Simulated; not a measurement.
# Ag(100) / 6.0 Å vacuum / Ag(100): current against voltage, part 2 of 2

How far does the current of Ag(100) / 6.0 Å vacuum / Ag(100) stay linear?

unnamed code; plane-wave DFT, PBE, PAW files; density and current solved under bias between two reservoirs (Landauer), atoms on ideal sites; PAW set soft_1 (the session's first sound run).

So far. Step 2 (Current against voltage): The biased cycles converged, and the potential of a lead differs from one period to the next by at most 90 meV, more than the few hundredths of an eV wanted.

### 4. The same junction, with changed settings: output.current_voltage.temperature = 600.0

A repeat with a changed input, to see how far the result depends on it.

This step: plane-wave DFT, PBE, PAW files; density and current solved under bias between two reservoirs (Landauer), atoms on ideal sites; changed: output.current_voltage.temperature = 600.0; PAW set soft_1.

File input.yaml:

```yaml
crystal:
  lattice:
    - [2.8893797293, 0.0, 0.0]
    - [0.0, 2.8893797293, 0.0]
    - [0.0, 0.0, 64.9482]
  atoms:
    - { symbol: Ag, position: [0.0, 0.0, 0.1077781986] }
    - { symbol: Ag, position: [0.5, 0.5, 0.1392355754] }
    - { symbol: Ag, position: [0.0, 0.0, 0.1706929522] }
    - { symbol: Ag, position: [0.5, 0.5, 0.202150329] }
    - { symbol: Ag, position: [0.0, 0.0, 0.2336077058] }
    - { symbol: Ag, position: [0.5, 0.5, 0.2650650826] }
    - { symbol: Ag, position: [0.0, 0.0, 0.2965224594] }
    - { symbol: Ag, position: [0.5, 0.5, 0.3279798362] }
    - { symbol: Ag, position: [0.0, 0.0, 0.359437213] }
    - { symbol: Ag, position: [0.5, 0.5, 0.3908945898] }
    - { symbol: Ag, position: [0.0, 0.0, 0.4223519666] }
    - { symbol: Ag, position: [0.5, 0.5, 0.4538093434] }
    - { symbol: Ag, position: [0.5, 0.5, 0.5461906566] }
    - { symbol: Ag, position: [0.0, 0.0, 0.5776480334] }
    - { symbol: Ag, position: [0.5, 0.5, 0.6091054102] }
    - { symbol: Ag, position: [0.0, 0.0, 0.640562787] }
    - { symbol: Ag, position: [0.5, 0.5, 0.6720201638] }
    - { symbol: Ag, position: [0.0, 0.0, 0.7034775406] }
    - { symbol: Ag, position: [0.5, 0.5, 0.7349349174] }
    - { symbol: Ag, position: [0.0, 0.0, 0.7663922942] }
    - { symbol: Ag, position: [0.5, 0.5, 0.797849671] }
    - { symbol: Ag, position: [0.0, 0.0, 0.8293070478] }
    - { symbol: Ag, position: [0.5, 0.5, 0.8607644246] }
    - { symbol: Ag, position: [0.0, 0.0, 0.8922218014] }
kpoints:
  mp_grid: { grid: [7, 7, 1] }
hamiltonian:
  xc: pbe
  pseudopotentials: { kind: paw, paw: { folder: soft_1 } }
scf:
  occupations: { method: fermi_dirac, width: 0.1 }
  max_iter: 80
output:
  current_voltage:
    leads: [[5, 7], [17, 19]]
    bias: [0.3, 0.6, 1.0, 1.5, 2.0]
    kmesh: [14, 14]
    de: 0.036
    electrode_ends: [11, 12]
    temperature: 600.0
  write_potential: true
  write_density: true
  volumetric_format: npy
```

Started as:

```bash
$ dft run input.yaml --threads 4 --pin off --max-ram 15360MiB --backend cpu --events-out ev --progress --plain --runs-dir out
```

Numbers of over 12 decimals in the logs are rounded to 6 here.

The log of the run:

```text
[...]
Crystal: 24 atoms, lattice volume = 542.221 Å³
Basis set: ecut = 420 eV, 10541 PW (Γ)
Bands: 274, of which v1, the nominal top of the filled ones, is band 228 counted from 1 (227 counted from 0)
Symmetry: 16 space group operations
[...]
k-points: 10 of 49
[...]
SCF iter   1: F=—  HF=-182178.788792 eV  |F-HF|=—  |Δ(HF+E_count)|=         —  Δρ=5.88e-2  dr2=2.06e1  ethr=3.10e-3  ⟨swp⟩=5.3  Hψ=8796  notcnv=0  defer=167
[...]
SCF iter  10: F=-182173.247418 eV  HF=-182173.247418 eV  |F-HF|=1.64e-8  |Δ(HF+E_count)|=   3.18e-8  Δρ=2.29e-6  dr2=2.59e-8  ethr=2.19e-11  ⟨swp⟩=12.3  Hψ=12312  notcnv=0
SCF 1 converged in 10 iterations: F = -182173.247418 eV  dr2 = 2.59e-8
[...]
bias +0 V, iteration  1: dr2 5.24e-2 eV, mean Fermi level 12.0031 eV
bias +0 V, iteration  2: dr2 6.80e-3 eV, mean Fermi level 11.9980 eV
bias +0 V, iteration  3: dr2 4.73e-4 eV, mean Fermi level 12.0002 eV
bias +0 V, iteration  4: dr2 4.89e-5 eV, mean Fermi level 12.0008 eV
bias +0 V, iteration  5: dr2 1.99e-6 eV, mean Fermi level 12.0010 eV
bias +0 V, iteration  6: dr2 2.18e-7 eV, mean Fermi level 12.0012 eV
bias +0 V, iteration  7: dr2 2.65e-8 eV, mean Fermi level 12.0013 eV
bias +0.3 V, iteration  1: dr2 1.19e1 eV, mean Fermi level 12.0084 eV
bias +0.3 V, iteration  2: dr2 2.34e0 eV, mean Fermi level 12.0012 eV
bias +0.3 V, iteration  3: dr2 1.61e-3 eV, mean Fermi level 12.0014 eV
bias +0.3 V, iteration  4: dr2 4.34e-4 eV, mean Fermi level 12.0009 eV
bias +0.3 V, iteration  5: dr2 1.30e-5 eV, mean Fermi level 12.0010 eV
bias +0.3 V, iteration  6: dr2 1.25e-6 eV, mean Fermi level 12.0010 eV
bias +0.3 V, iteration  7: dr2 5.15e-8 eV, mean Fermi level 12.0010 eV
bias +0.6 V, iteration  1: dr2 1.09e-5 eV, mean Fermi level 12.0007 eV
bias +0.6 V, iteration  2: dr2 8.01e-7 eV, mean Fermi level 12.0006 eV
bias +0.6 V, iteration  3: dr2 1.81e-7 eV, mean Fermi level 12.0006 eV
bias +0.6 V, iteration  4: dr2 3.62e-9 eV, mean Fermi level 12.0006 eV
bias +1 V, iteration  1: dr2 6.95e-5 eV, mean Fermi level 11.9999 eV
bias +1 V, iteration  2: dr2 1.12e-5 eV, mean Fermi level 11.9998 eV
bias +1 V, iteration  3: dr2 2.01e-7 eV, mean Fermi level 11.9998 eV
bias +1 V, iteration  4: dr2 1.88e-7 eV, mean Fermi level 11.9998 eV
bias +1 V, iteration  5: dr2 2.56e-9 eV, mean Fermi level 11.9998 eV
bias +1.5 V, iteration  1: dr2 1.93e-3 eV, mean Fermi level 11.9983 eV
bias +1.5 V, iteration  2: dr2 2.46e-4 eV, mean Fermi level 11.9982 eV
bias +1.5 V, iteration  3: dr2 3.72e-6 eV, mean Fermi level 11.9982 eV
bias +1.5 V, iteration  4: dr2 1.90e-6 eV, mean Fermi level 11.9982 eV
bias +1.5 V, iteration  5: dr2 4.14e-8 eV, mean Fermi level 11.9982 eV
bias +2 V, iteration  1: dr2 2.88e-4 eV, mean Fermi level 11.9969 eV
bias +2 V, iteration  2: dr2 7.12e-5 eV, mean Fermi level 11.9969 eV
bias +2 V, iteration  3: dr2 5.33e-6 eV, mean Fermi level 11.9969 eV
bias +2 V, iteration  4: dr2 1.88e-7 eV, mean Fermi level 11.9969 eV
bias +2 V, iteration  5: dr2 3.22e-8 eV, mean Fermi level 11.9969 eV
transmission: 130 of 1224 steps passed
transmission: 250 of 1224 steps passed
[...]
transmission: 1224 of 1224 steps passed
[...]
SCF converged after 10 iterations
Free energy (F): -182173.247418 eV
[...]
Internal energy: -182173.065151 eV  (E = F + TS)
E sigma→0 (E₀):  -182173.156285 eV
Entropy (-TS):   -0.182267 eV (-7.594 meV/atom)
Fermi energy:    11.989952 eV
[...]
--- Band table (eV; the first three rows and the last of 10) ---
  k-point 0: bands = [... 224 lower, 9.1430, 9.1430, 9.1969, 9.1969, 9.1970, 9.1970, 9.3088, 9.3280, ... 42 higher]
  k-point 1: bands = [... 224 lower, 9.1591, 9.1591, 9.1616, 9.1616, 9.3734, 9.3884, 10.1285, 10.1525, ... 42 higher]
  k-point 2: bands = [... 224 lower, 9.0885, 9.0885, 9.5915, 9.6014, 10.4281, 10.4440, 11.3739, 11.4009, ... 42 higher]
  k-point 9: bands = [... 224 lower, 14.2371, 14.2373, 14.6560, 14.6569, 14.8509, 14.8570, 15.2531, 15.2551, ... 42 higher]
--- Current–voltage curve ---
[...]
electrodes : end at 29.47 and 35.47 Å
  density    : 296 bands, filled at a thermal energy of 1.000e-1 eV; current at 600 K
[...]
At 0 V the conductance is 8.9804e-7 S, 1.0757e13 S/m².
```

It took 12 min on 4 threads of Arm Neoverse V2, shared host; peak memory 4.3 GiB.

This step gave:

```yaml
conductance_at_0_v: 1.08e13 S/m²
conductance_at_0_v_per_cell: 0.01159 G₀
current_at_0p3_v: 2.70e-7 A
current_at_0p6_v: 5.50e-7 A
current_at_1_v: 9.56e-7 A
i_v_at_the_lowest_positive_bias_per_cell: 0.01164 G₀
```

Cell area 8.349 Å². Table of current through one cell, I by bias:

| bias (V) | current through one cell, I (μA) |
| --- | --- |
| 0.000 | 0 |
| 0.300 | 0.270 |
| 0.600 | 0.550 |
| 1.000 | 0.956 |
| 1.500 | 1.57 |
| 2.000 | 2.29 |

Curves for up to five of the biases; the window between the two Fermi levels is ±V/2. Table of transmission per spin, zone mean by energy, zero at the mean Fermi level; read off at these points:

```
energy (eV)      0 V    0.3 V    0.6 V    1.5 V      2 V
       -1.4        -        -        -        -  0.00273
       -1.2        -        -        -  0.00321  0.00325
       -1.0        -        -        -  0.00387  0.00392
       -0.8        -        -  0.00477  0.00477  0.00467
       -0.6        -  0.00592  0.00592  0.00590  0.00587
       -0.4  0.00734  0.00729  0.00736  0.00728  0.00731
       -0.2  0.00917  0.00917  0.00917  0.00914  0.00905
        0.0   0.0115   0.0115   0.0115   0.0115   0.0116
        0.2   0.0144   0.0145   0.0145   0.0146   0.0149
        0.4   0.0184   0.0184   0.0184   0.0187   0.0195
        0.6        -   0.0234   0.0235   0.0248   0.0245
        0.8        -        -   0.0302   0.0304   0.0361
        1.0        -        -        -   0.0451   0.0355
        1.2        -        -        -   0.0415   0.0312
        1.4        -        -        -        -   0.0419
```

The open channels of the leads at 0 V, zone mean by energy, zero at the Fermi level:

```csv
energy (eV),channels left,channels right
-0.540,0.821,0.821
-0.504,0.893,0.893
-0.468,0.883,0.883
-0.432,0.883,0.883
-0.396,0.883,0.883
-0.360,0.923,0.923
-0.324,0.923,0.923
-0.288,0.923,0.923
-0.252,0.923,0.923
-0.216,0.923,0.923
-0.180,0.923,0.923
-0.144,0.883,0.883
-0.108,0.883,0.883
-0.072,0.883,0.883
-0.036,0.923,0.923
0.000,0.923,0.923
0.036,0.923,0.923
0.072,0.923,0.923
0.108,0.923,0.923
0.144,0.883,0.883
0.180,0.883,0.883
0.216,0.923,0.923
0.252,0.923,0.923
0.288,0.923,0.923
0.324,0.944,0.944
0.360,0.985,0.985
0.396,0.985,0.985
0.432,0.985,0.985
0.468,0.985,0.985
0.504,0.985,0.985
0.540,0.985,0.985
```

The Hartree potential energy less that at 0 V, planar mean by z:

```
z (Å)  0.3 V (eV)  0.6 V (eV)  1 V (eV)  1.5 V (eV)  2 V (eV)
    0      5.5e-4     0.00148   0.00106    -0.00178  -0.00528
    5       0.135       0.271     0.452       0.677     0.900
   10       0.150       0.299     0.498       0.746     0.995
   15       0.149       0.298     0.497       0.743     0.990
   20       0.148       0.296     0.493       0.737     0.983
   25       0.148       0.296     0.493       0.738     0.984
   30       0.149       0.298     0.497       0.743     0.991
   35      -0.150      -0.299    -0.498      -0.741    -0.986
   40      -0.149      -0.298    -0.496      -0.741    -0.987
   45      -0.148      -0.295    -0.492      -0.737    -0.983
   50      -0.150      -0.300    -0.500      -0.750     -1.00
   55      -0.150      -0.301    -0.501      -0.753     -1.00
   60      -0.134      -0.269    -0.449      -0.676    -0.904
```

With the changed settings the conductance at 0 V moves by 0.45 % from the earlier run's 1.1e13 S/m².

### 5. Summary of results

| Item | Value |
| --- | --- |
| conductance at 0 V | 1.1e13 S/m² |
| current density at 0.3 V | 3.22e12 A/m² |
| current density at 0.6 V | 6.56e12 A/m² |
| current density at 1 V | 1.14e13 A/m² |
| current density at 1.5 V | 1.88e13 A/m² |
| current density at 2 V | 2.74e13 A/m² |
| voltage drop at 2 V | 1.97 V |

The junction passes 2.7e13 A/m² at 2 V and has a conductance of 1.1e13 S/m² at 0 V. With 0.012 G0 per surface cell the junction is in the tunnelling regime. 98.3 % of the bias falls between the cuts in the two leads at 2 V, the rest at the reservoirs. I/V changes by a factor of 1.3 from 0.3 to 2 V: the curve is superlinear. It stays within a tenth of its first value up to 1 V. At such a bias the atoms are still frozen at their places and the functional is that of the ground state; both are approximations. The leads' potential fails to repeat by up to 90 meV, more than the few hundredths of an eV wanted. On every other k-point the current differs by up to 9.6 % (at 2 V), a sign, though no proof, that the mesh serves.

[Logs are printed without paths, hosts, clocks, repeated set-up lines and the standing remarks that a program may print on its own settings, such as how far it seeks lower states.]

[Hosts, paths, dates, database ids (printed as entryN), source tags and the programs' standing remarks are cut or masked in the printed files.]
